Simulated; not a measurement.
# The stack of 2H-WSSe under blue phosphorene, upper layer turned by 180° between two gates, part 2 of 3

How do the bands of the stack of 2H-WSSe under blue phosphorene, upper layer turned by 180° follow a displacement field between two gates?

Plane-wave DFT, PBE-D3(BJ), built-in PAW.

So far. Step 2 (Relaxation): The lattice constant a goes from 3.265 to 3.235 Å.

## Step 3: Gated layer, displacement field 0

The slab is cut off from its images along the normal. Two sheets of opposite charge stand for the gates, so the stack stays neutral in a displacement field; barriers ahead of the sheets keep electrons from leaking to them. The uncharged case sets the zero.

The cell differs from the one that the last finished run ended in (c 39.690 → 45.427 Å).

input.yaml reads:

```yaml
crystal:
  lattice:
    - [3.2350368423, 0.0, 0.0]
    - [-1.6175184211, 2.8016240876, 0.0]
    - [0.0, 0.0, 45.4265331153]
  atoms:
    - { symbol: Se, position: [0.3333333333, 0.6666666667, 0.417157082] }
    - { symbol: W, position: [0.0, 0.0, 0.4548829214] }
    - { symbol: S, position: [0.3333333333, 0.6666666667, 0.4886674646] }
    - { symbol: P, position: [0.6666666667, 0.3333333333, 0.5554049992] }
    - { symbol: P, position: [0.0, 0.0, 0.582842918] }
  periodic: [true, true, false]
  symmetry: { detect: true }
kpoints:
  mp_grid: { grid: [54, 54, 1] }
  band_path:
    path: [[0, 0, 0], [0.5, 0, 0], [0.33333333, 0.33333333, 0], [0, 0, 0]]
    npoints: 16
hamiltonian:
  xc: pbe
  dispersion: d3bj
scf:
  occupations: { method: fermi_dirac, width: 0.02585 }
  convergence: { dr2_threshold: 1.0e-10 }
output:
  forces: true
  eigenvalues: true
  dos: { projected: true, e_range: [-3, 3], de: 0.01 }
  write_potential: true
  write_density: true
  volumetric_format: npy
  elf: true
external_charges:
  - { charge: 0, barrier: 10, axis: 3, height: 29.977, sigma: 0.25 }
  - { charge: 0, barrier: 10, axis: 3, height: 15.45, sigma: 0.25 }
```

Started as:

```console
> dft run input.yaml --threads 4 --pin off --max-ram 6144MiB --backend cpu --events-out ev --progress --plain --runs-dir out
```

Numbers of over 12 decimals in the logs are rounded to 6 here.

The program printed:

```text
[...]
Crystal: 5 atoms, lattice volume = 411.717 Å³
Basis set: ecut = 420 eV, 8203 PW (Γ), exchange–correlation on 48×48×640 points (8 copies of the dense FFT grid, shifted against one another)
Bands: 28, of which v1, the nominal top of the filled ones, is band 23 counted from 1 (22 counted from 0)
Symmetry: 6 space group operations
[...]
k-points: 271 of 2916 (time reversal used)
[...]
SCF iter   1: F=—  HF=-18270.940548 eV  |F-HF|=—  |Δ(HF+E_count)|=         —  Δρ=2.39e-3  dr2=1.36e-1  ethr=1.77e-3  ⟨swp⟩=17.1  Hψ=66695  notcnv=0
[...]
SCF iter  13: F=-18270.939130 eV  HF=-18270.939130 eV  |F-HF|=1.86e-10  |Δ(HF+E_count)|=  4.37e-10  Δρ=5.10e-8  dr2=2.25e-11  ethr=1.00e-12  ⟨swp⟩=22.0  Hψ=69886  notcnv=0
SCF 1 converged in 13 iterations: F = -18270.939130 eV  dr2 = 2.25e-11
[...]
NSCF: frozen V_eff on 49 k-points
[...]
SCF converged after 13 iterations
Free energy (F): -18270.939130 eV
[...]
Internal energy: -18270.939130 eV  (E = F + TS)
E sigma→0 (E₀):  -18270.939130 eV
Fermi energy:    -4.375331 eV
[...]
--- Forces (eV/Å), atoms and charges each counted from 1 ---
  atom   1  Se     0.00000000     0.00000000     0.00510106
  atom   2  W      0.00000000     0.00000000     0.00159848
  atom   3  S     -0.00000000    -0.00000000    -0.00057871
  atom   4  P     -0.00000000    -0.00000000    -0.00276323
  atom   5  P      0.00000000     0.00000000    -0.00534536
  external charge   1     0.00000000     0.00000000     0.00862325
  external charge   2     0.00000000     0.00000000    -0.00663770
  max |Σ_I F_I| component, the external charges' with the atoms': 2.22e-6 eV/Å
--- Band table (eV; the first three rows and the last of 271) ---
  k-point 0: bands = [... 19 lower, -6.3251, -5.7861, -5.7861, -4.9067, -2.4376, -2.4376, -2.1686, -2.1686, ... 1 higher]
  k-point 1: bands = [... 19 lower, -6.3211, -5.8416, -5.8006, -4.9101, -2.4440, -2.4295, -2.1927, -2.1725, ... 1 higher]
  k-point 2: bands = [... 19 lower, -6.3098, -5.9991, -5.8429, -4.9212, -2.4621, -2.4077, -2.2599, -2.1823, ... 1 higher]
  k-point 270: bands = [... 19 lower, -7.7738, -7.6141, -7.5522, -5.3472, -3.6959, -3.6038, -2.3037, -1.5342, ... 1 higher]
```

It took 2.3 min on 4 threads of Arm Neoverse V2, shared host; peak memory 2.4 GiB.

This step gave:

```yaml
gap_on_the_k_mesh: 1.070 eV
gap_along_the_path: 1.070 eV
smallest_direct_gap_along_the_path: 1.651 eV
gap_the_smaller_of_path_and_mesh: 1.070 eV
potential_beyond_the_upper_barrier_and_gate_less_the_barrier_from_the_fermi_level: 4.703 eV
```

Running mean over a fixed 2.7 Å (it still follows the layers) of the planar mean; beyond a gate it holds the 10 eV model barrier. Electron's electrostatic potential energy less the Fermi level against z:

| z (Å) | electron's electrostatic potential energy less the Fermi level (eV) |
| --- | --- |
| 4 | 14.0 |
| 6 | 14.0 |
| 8 | 14.0 |
| 10 | 14.0 |
| 12 | 14.0 |
| 14 | 13.8 |
| 16 | 6.96 |
| 18 | -0.694 |
| 20 | -10.5 |
| 22 | -7.62 |
| 24 | -1.75 |
| 26 | -10.0 |
| 28 | 1.51 |
| 30 | 9.78 |
| 32 | 14.7 |
| 34 | 14.7 |
| 36 | 14.7 |
| 38 | 14.7 |
| 40 | 14.7 |

The density of states has structure finer than the step of the table below, so its rows give means over 0.2 eV, whole bins alone (the curve runs from -3 to 2.26 eV). Peaks (eV: height): -1.80: 11.4, -1.57: 6.18, 1.54: 8.26, 1.66: 8.55, 1.84: 8.62, 2.05: 6.08, 2.19: 7.33.

Table of density of states by energy, zero at the Fermi level of the run, which the smearing sets inside the gap; means over each step:

energy (eV), density of states (states/eV a cell) and a bar:
```
     -2.8        4.0 #################
     -2.6        4.6 ####################
     -2.4        4.0 ##################
     -2.2        2.6 ###########
     -2.0        2.5 ###########
     -1.8        4.6 ####################
     -1.6        3.0 #############
     -1.4        2.9 #############
     -1.2        2.0 #########
     -1.0        0.9 ####
     -0.8        0.5 ##
     -0.6        0.4 ##
     -0.4        0.0 
     -0.2        0.0 
      0.0        0.0 
      0.2        0.0 
      0.4        0.0 
      0.6        0.8 ####
      0.8        1.7 #######
      1.0        3.9 #################
      1.2        3.6 ################
      1.4        3.2 ##############
      1.6        6.9 ##############################
      1.8        5.5 ########################
      2.0        4.4 ###################
```

Projected DOS per atom over height of the atomic layer and energy from the Fermi level. Layers: Se W S P P from below.

Ten even steps from '0' (0.00 states/eV) to '9' (3.05 states/eV), each cell a mean:
```
27111
18311
29122
15011
25011
14011
00011
00000
00000
00000
00000
00000
00000
01000
02011
14122
14111
14022
11111
42122
42122
42311
```
Columns: height of the atomic layer (Å) from 18.9 to 26.5 (not evenly spaced); rows upwards: energy from the Fermi level (eV) from -2.98 to 2.22.

The electronic bands at the labelled points (eV, zero at the Fermi level of the run, which the smearing sets inside the gap):

| point | band 20 | band 21 | band 22 | band 23 | band 24 | band 25 | band 26 | band 27 |
| --- | --- | --- | --- | --- | --- | --- | --- | --- |
| Γ | -1.95 | -1.41 | -1.41 | -0.53 | 1.94 | 1.94 | 2.21 | 2.21 |
| halfway | -2.79 | -2.56 | -1.95 | -1.24 | 0.86 | 1.22 | 1.53 | 2.22 |
| M | -3.40 | -2.67 | -1.98 | -1.84 | 0.66 | 1.71 | 1.76 | 2.09 |
| halfway | -3.70 | -3.28 | -2.66 | -1.32 | 1.33 | 1.49 | 2.31 | 2.61 |
| K | -3.40 | -3.24 | -3.18 | -0.97 | 0.68 | 0.77 | 2.07 | 2.84 |
| halfway | -3.06 | -2.46 | -1.76 | -1.34 | 0.89 | 1.59 | 1.91 | 2.41 |
| Γ | -1.95 | -1.41 | -1.41 | -0.53 | 1.94 | 1.94 | 2.21 | 2.21 |

Electrostatic potential energy in the ca plane at fractional y = 0.667, with atoms of Se and S within 0.2 Å of it. With pseudopotentials it is smooth inside the atoms' cores, unlike the true potential.

Ten even steps from '0' (-32 eV) to '9' (10 eV), each cell a mean:
```
99999999998777777766665322456677777654444456
99999999998777777776665322456777777654444456
99999999998777777654455444555567777655555567
99999999998777777522224555530025777766666667
99999999998777776424422566400003677776666777
99999999998777776324422566400003677776666777
99999999998777777522214555520015777766666677
99999999998777777654345544554456777665555567
```
Columns run along c (16.0 Å, from fractional 0.26 to 0.61 of the cell; values clipped at the 3rd and 97th percentile), rows up along a (3.2 Å). Atoms in or near the plane, at fractional coordinates: Se at (0.42, 0.33), S at (0.49, 0.33).

ELF in the ca plane at fractional y = 0.667, with atoms of Se and S within 0.2 Å of it. It is the smooth field of the valence electrons, not physical close to the nuclei.

Ten even steps from '0' (0.00) to '9' (0.93), each cell a mean:
```
00000012333212322332100478889888764200000000
00000001233213321221100478889888864200000000
00001356777532224777520256667666642100000000
00024789877752247889961012333322210000000000
00136899634752257427983000000000000000000000
00136899624652257317993000000000000000000000
00025799867752258879972011222222110000000000
00002467777632235787630145566655532100000000
```
Columns run along c (16.0 Å, from fractional 0.35 to 0.70 of the cell), rows up along a (3.2 Å). Atoms in or near the plane, at fractional coordinates: Se at (0.42, 0.33), S at (0.49, 0.33).

Valence density in the ca plane at fractional y = 0.667, with atoms of Se and S within 0.2 Å of it. It is the smooth field of the valence electrons, not physical close to the nuclei.

Ten steps, logarithmic in the rise over the least value, from '0' (0 e/Å³) to '9' (24 e/Å³), each cell a mean:
```
00000000000000000001111232211100000122222211
00000000000000000001111232211100000122222211
00000000000000000012222222222211000111222110
00000000000000000135532111233332000001111000
00000000000000001259963111233232100000000000
00000000000000001259963211232232100000000000
00000000000000000236642111233332100000111000
00000000000000000112222222222211000011111110
```
Columns run along c (16.0 Å, from fractional 0.26 to 0.61 of the cell), rows up along a (3.2 Å). Atoms in or near the plane, at fractional coordinates: Se at (0.42, 0.33), S at (0.49, 0.33).

The gap, the smaller of path and mesh, is 1.070 eV.

## Step 4: Gated layer, displacement field 0.543 V/nm

Changes to input.yaml since step 3:

```diff
@@ -27,3 +27,2 @@
   eigenvalues: true
-  dos: { projected: true, e_range: [-3, 3], de: 0.01 }
   write_potential: true
@@ -31,5 +30,6 @@
   volumetric_format: npy
-  elf: true
 external_charges:
   - { charge: 0, barrier: 10, axis: 3, height: 29.977, sigma: 0.25 }
+  - { charge: -0.002719, axis: 3, height: 31.477, sigma: 0.5 }
   - { charge: 0, barrier: 10, axis: 3, height: 15.45, sigma: 0.25 }
+  - { charge: 0.002719, axis: 3, height: 13.95, sigma: 0.5 }
```

The program printed:

```text
[...]
Crystal: 5 atoms, lattice volume = 411.717 Å³
Basis set: ecut = 420 eV, 8203 PW (Γ), exchange–correlation on 48×48×640 points (8 copies of the dense FFT grid, shifted against one another)
Bands: 28, of which v1, the nominal top of the filled ones, is band 23 counted from 1 (22 counted from 0)
Symmetry: 6 space group operations
[...]
k-points: 271 of 2916 (time reversal used)
[...]
SCF iter   1: F=—  HF=-18271.376753 eV  |F-HF|=—  |Δ(HF+E_count)|=         —  Δρ=1.90e-2  dr2=1.86e0  ethr=3.10e-3  ⟨swp⟩=17.4  Hψ=68288  notcnv=0
[...]
SCF iter  14: F=-18270.936773 eV  HF=-18270.936773 eV  |F-HF|=2.76e-10  |Δ(HF+E_count)|=   1.34e-9  Δρ=1.10e-7  dr2=9.71e-11  ethr=1.00e-12  ⟨swp⟩=22.7  Hψ=78367  notcnv=0
SCF 1 converged in 14 iterations: F = -18270.936773 eV  dr2 = 9.71e-11
[...]
SCF converged after 14 iterations
Free energy (F): -18270.936773 eV
[...]
Internal energy: -18270.936773 eV  (E = F + TS)
E sigma→0 (E₀):  -18270.936773 eV
Fermi energy:    -4.365569 eV
[...]
--- Forces (eV/Å), atoms and charges each counted from 1 ---
  atom   1  Se     0.00000000     0.00000000     0.00686304
  atom   2  W     -0.00000000     0.00000000    -0.00208643
  atom   3  S     -0.00000000    -0.00000000     0.00140448
  atom   4  P     -0.00000000    -0.00000000    -0.00262335
  atom   5  P     -0.00000000     0.00000000    -0.00505560
  external charge   1     0.00000000     0.00000000     0.00834737
  external charge   2     0.00000000     0.00000000    -0.00007392
  external charge   3     0.00000000     0.00000000    -0.00685045
  external charge   4     0.00000000     0.00000000     0.00007371
  max |Σ_I F_I| component, the external charges' with the atoms': 1.16e-6 eV/Å
--- Band table (eV; the first three rows and the last of 271) ---
  k-point 0: bands = [... 19 lower, -6.3199, -5.7636, -5.7636, -4.9075, -2.4514, -2.4514, -2.1869, -2.1869, ... 1 higher]
  k-point 1: bands = [... 19 lower, -6.3162, -5.8191, -5.7780, -4.9109, -2.4578, -2.4433, -2.2111, -2.1909, ... 1 higher]
  k-point 2: bands = [... 19 lower, -6.3056, -5.9765, -5.8203, -4.9220, -2.4760, -2.4212, -2.2784, -2.2010, ... 1 higher]
  k-point 270: bands = [... 19 lower, -7.7906, -7.5944, -7.5268, -5.3636, -3.6737, -3.6198, -2.3187, -1.5505, ... 1 higher]
```

The job ended after 2.4 min (4 threads; peak memory 2.4 GiB; 9.6 min of CPU time).

Numbers from this step:

| Quantity | Value |
| --- | --- |
| gap on the k-mesh | 1.092 eV |
| gap along the path | 1.091 eV |
| smallest direct gap along the path | 1.690 eV |
| gap, the smaller of path and mesh | 1.091 eV |
| potential beyond the upper barrier and gate, less the barrier, from the Fermi level | 4.920 eV |

The electronic bands at the labelled points (eV, zero at the Fermi level of the run, which the smearing sets inside the gap):

| point | band 20 | band 21 | band 22 | band 23 | band 24 | band 25 | band 26 | band 27 |
| --- | --- | --- | --- | --- | --- | --- | --- | --- |
| Γ | -1.95 | -1.40 | -1.40 | -0.54 | 1.91 | 1.91 | 2.18 | 2.18 |
| halfway | -2.80 | -2.59 | -1.97 | -1.24 | 0.87 | 1.20 | 1.51 | 2.20 |
| M | -3.42 | -2.68 | -2.01 | -1.86 | 0.67 | 1.68 | 1.76 | 2.07 |
| halfway | -3.73 | -3.30 | -2.66 | -1.34 | 1.32 | 1.49 | 2.28 | 2.59 |
| K | -3.42 | -3.23 | -3.16 | -1.00 | 0.69 | 0.75 | 2.05 | 2.81 |
| halfway | -3.09 | -2.48 | -1.78 | -1.33 | 0.86 | 1.57 | 1.89 | 2.41 |
| Γ | -1.95 | -1.40 | -1.40 | -0.54 | 1.91 | 1.91 | 2.18 | 2.18 |

The gap, the smaller of path and mesh, is 1.091 eV.

## Step 5: Gated layer, displacement field 1.09 V/nm

Changes to input.yaml since step 4:

```diff
@@ -32,4 +32,4 @@
   - { charge: 0, barrier: 10, axis: 3, height: 29.977, sigma: 0.25 }
-  - { charge: -0.002719, axis: 3, height: 31.477, sigma: 0.5 }
+  - { charge: -0.005438, axis: 3, height: 31.477, sigma: 0.5 }
   - { charge: 0, barrier: 10, axis: 3, height: 15.45, sigma: 0.25 }
-  - { charge: 0.002719, axis: 3, height: 13.95, sigma: 0.5 }
+  - { charge: 0.005438, axis: 3, height: 13.95, sigma: 0.5 }
```

The program printed:

```text
[...]
Crystal: 5 atoms, lattice volume = 411.717 Å³
Basis set: ecut = 420 eV, 8203 PW (Γ), exchange–correlation on 48×48×640 points (8 copies of the dense FFT grid, shifted against one another)
Bands: 28, of which v1, the nominal top of the filled ones, is band 23 counted from 1 (22 counted from 0)
Symmetry: 6 space group operations
[...]
k-points: 271 of 2916 (time reversal used)
[...]
--- Band table (eV; the first three rows and the last of 271) ---
  k-point 0: bands = [... 19 lower, -6.3151, -5.7415, -5.7415, -4.9081, -2.4655, -2.4655, -2.2055, -2.2055, ... 1 higher]
  k-point 1: bands = [... 19 lower, -6.3117, -5.7970, -5.7559, -4.9115, -2.4719, -2.4573, -2.2297, -2.2096, ... 1 higher]
  k-point 2: bands = [... 19 lower, -6.3017, -5.9544, -5.7982, -4.9226, -2.4902, -2.4351, -2.2970, -2.2199, ... 1 higher]
  k-point 270: bands = [... 19 lower, -7.8075, -7.5750, -7.5018, -5.3802, -3.6520, -3.6360, -2.3340, -1.5671, ... 1 higher]
[key lines of the parts left out:]
SCF converged after 14 iterations
Free energy (F): -18270.933262 eV
Fermi energy:    -4.356065 eV
```

Elapsed: 2.5 min, on 4 threads; peak memory 2.4 GiB; 10 min of CPU time.

The gap, the smaller of path and mesh, is 1.111 eV.

## Step 6: Gated layer, displacement field 2.17 V/nm

Changes to input.yaml since step 5:

```diff
@@ -27,2 +27,3 @@
   eigenvalues: true
+  dos: { projected: true, e_range: [-3, 3], de: 0.01 }
   write_potential: true
@@ -30,6 +31,7 @@
   volumetric_format: npy
+  elf: true
 external_charges:
   - { charge: 0, barrier: 10, axis: 3, height: 29.977, sigma: 0.25 }
-  - { charge: -0.005438, axis: 3, height: 31.477, sigma: 0.5 }
+  - { charge: -0.010876, axis: 3, height: 31.477, sigma: 0.5 }
   - { charge: 0, barrier: 10, axis: 3, height: 15.45, sigma: 0.25 }
-  - { charge: 0.005438, axis: 3, height: 13.95, sigma: 0.5 }
+  - { charge: 0.010876, axis: 3, height: 13.95, sigma: 0.5 }
```

The program printed:

```text
[...]
Crystal: 5 atoms, lattice volume = 411.717 Å³
Basis set: ecut = 420 eV, 8203 PW (Γ), exchange–correlation on 48×48×640 points (8 copies of the dense FFT grid, shifted against one another)
Bands: 28, of which v1, the nominal top of the filled ones, is band 23 counted from 1 (22 counted from 0)
Symmetry: 6 space group operations
[...]
k-points: 271 of 2916 (time reversal used)
[...]
--- Band table (eV; the first three rows and the last of 271) ---
  k-point 0: bands = [... 19 lower, -6.3071, -5.6987, -5.6987, -4.9090, -2.4944, -2.4944, -2.2430, -2.2430, ... 1 higher]
  k-point 1: bands = [... 19 lower, -6.3040, -5.7542, -5.7131, -4.9124, -2.5009, -2.4861, -2.2673, -2.2473, ... 1 higher]
  k-point 2: bands = [... 19 lower, -6.2950, -5.9116, -5.7554, -4.9235, -2.5195, -2.4635, -2.3347, -2.2581, ... 1 higher]
  k-point 270: bands = [... 19 lower, -7.8418, -7.5378, -7.4530, -5.4139, -3.6690, -3.6101, -2.3655, -1.6009, ... 1 higher]
[key lines of the parts left out:]
SCF converged after 16 iterations
Free energy (F): -18270.922779 eV
Fermi energy:    -4.338088 eV
```

It took 2.9 min on 4 threads; peak memory 2.4 GiB.

The density of states has structure finer than the step of the table below, so its rows give means over 0.1 eV, whole bins alone (the curve runs from -3 to 2.29 eV). Peaks (eV: height): -2.67: 6.16, -1.84: 12.0, -1.62: 5.96, 1.44: 8.48, 1.77: 8.65, 2.01: 10.7, 2.07: 6.14.

The density of states by energy, zero at the Fermi level of the run, which the smearing sets inside the gap; means over each step:

energy (eV), density of states (states/eV a cell) and a bar:
```
     -2.9        4.0 ###################
     -2.8        3.2 ###############
     -2.7        4.3 #####################
     -2.6        4.7 #######################
     -2.5        4.1 ####################
     -2.4        4.1 ####################
     -2.3        1.9 #########
     -2.2        2.6 #############
     -2.1        2.3 ###########
     -2.0        2.7 #############
     -1.9        6.1 #############################
     -1.8        4.0 ###################
     -1.7        1.7 ########
     -1.6        4.1 ####################
     -1.5        2.9 ##############
     -1.4        2.5 ############
     -1.3        2.4 ###########
     -1.2        2.1 ##########
     -1.1        1.2 ######
     -1.0        0.6 ###
     -0.9        0.5 ###
     -0.8        0.5 ##
     -0.7        0.5 ##
     -0.6        0.5 ##
     -0.5        0.0 
     -0.4        0.0 
     -0.3        0.0 
     -0.2        0.0 
     -0.1        0.0 
      0.0        0.0 
      0.1        0.0 
      0.2        0.0 
      0.3        0.0 
      0.4        0.0 
      0.5        0.0 
      0.6        0.6 ###
      0.7        1.6 ########
      0.8        3.3 ################
      0.9        4.3 #####################
      1.0        3.5 #################
      1.1        3.2 ###############
      1.2        3.5 #################
      1.3        3.0 ##############
      1.4        5.1 #########################
      1.5        6.1 #############################
      1.6        5.7 ############################
      1.7        5.7 ############################
      1.8        6.2 ##############################
      1.9        3.9 ###################
      2.0        5.4 ##########################
      2.1        4.9 ########################
      2.2        4.1 ####################
```

The gap, the smaller of path and mesh, is 1.149 eV.

## Step 7: Gated layer, displacement field 4.34 V/nm

Changes to input.yaml since step 6:

```diff
@@ -34,4 +34,4 @@
   - { charge: 0, barrier: 10, axis: 3, height: 29.977, sigma: 0.25 }
-  - { charge: -0.010876, axis: 3, height: 31.477, sigma: 0.5 }
+  - { charge: -0.021752, axis: 3, height: 31.477, sigma: 0.5 }
   - { charge: 0, barrier: 10, axis: 3, height: 15.45, sigma: 0.25 }
-  - { charge: 0.010876, axis: 3, height: 13.95, sigma: 0.5 }
+  - { charge: 0.021752, axis: 3, height: 13.95, sigma: 0.5 }
```

The program printed:

```text
[...]
Crystal: 5 atoms, lattice volume = 411.717 Å³
Basis set: ecut = 420 eV, 8203 PW (Γ), exchange–correlation on 48×48×640 points (8 copies of the dense FFT grid, shifted against one another)
Bands: 28, of which v1, the nominal top of the filled ones, is band 23 counted from 1 (22 counted from 0)
Symmetry: 6 space group operations
[...]
k-points: 271 of 2916 (time reversal used)
[...]
--- Band table (eV; the first three rows and the last of 271) ---
  k-point 0: bands = [... 19 lower, -6.2972, -5.6190, -5.6190, -4.9090, -2.5552, -2.5552, -2.3198, -2.3198, ... 1 higher]
  k-point 1: bands = [... 19 lower, -6.2946, -5.6745, -5.6334, -4.9124, -2.5618, -2.5466, -2.3443, -2.3244, ... 1 higher]
  k-point 2: bands = [... 19 lower, -6.2869, -5.8318, -5.6757, -4.9234, -2.5813, -2.5232, -2.4118, -2.3362, ... 1 higher]
  k-point 270: bands = [... 19 lower, -7.9120, -7.4689, -7.3610, -5.4833, -3.7369, -3.5323, -2.4317, -1.6704, ... 1 higher]
[key lines of the parts left out:]
SCF converged after 16 iterations
Free energy (F): -18270.887998 eV
Fermi energy:    -4.320755 eV
```

Wall time 2.8 min (4 threads); peak memory 2.4 GiB; 11 min of CPU time.

The gap, the smaller of path and mesh, is 1.172 eV.

(Part 2 of 3 ends here.)

[Logs are printed without paths, hosts, clocks, repeated set-up lines and the standing remarks that a program may print on its own settings, such as how far it seeks lower states.]

[Hosts, paths, dates, database ids (printed as entryN), source tags and the programs' standing remarks are cut or masked in the printed files.]

[Maps of the electrostatic potential energy from the program leave out the sawtooth potential of an applied field or a dipole correction, so their vacuum need not be flat; planar profiles and work functions include it.]

[The density of states shown here was stored with 400 of the rows of the run's finer table, so its peaks can read low, often by over a quarter, or be missed, and its means over a window can be off by a tenth or more.]
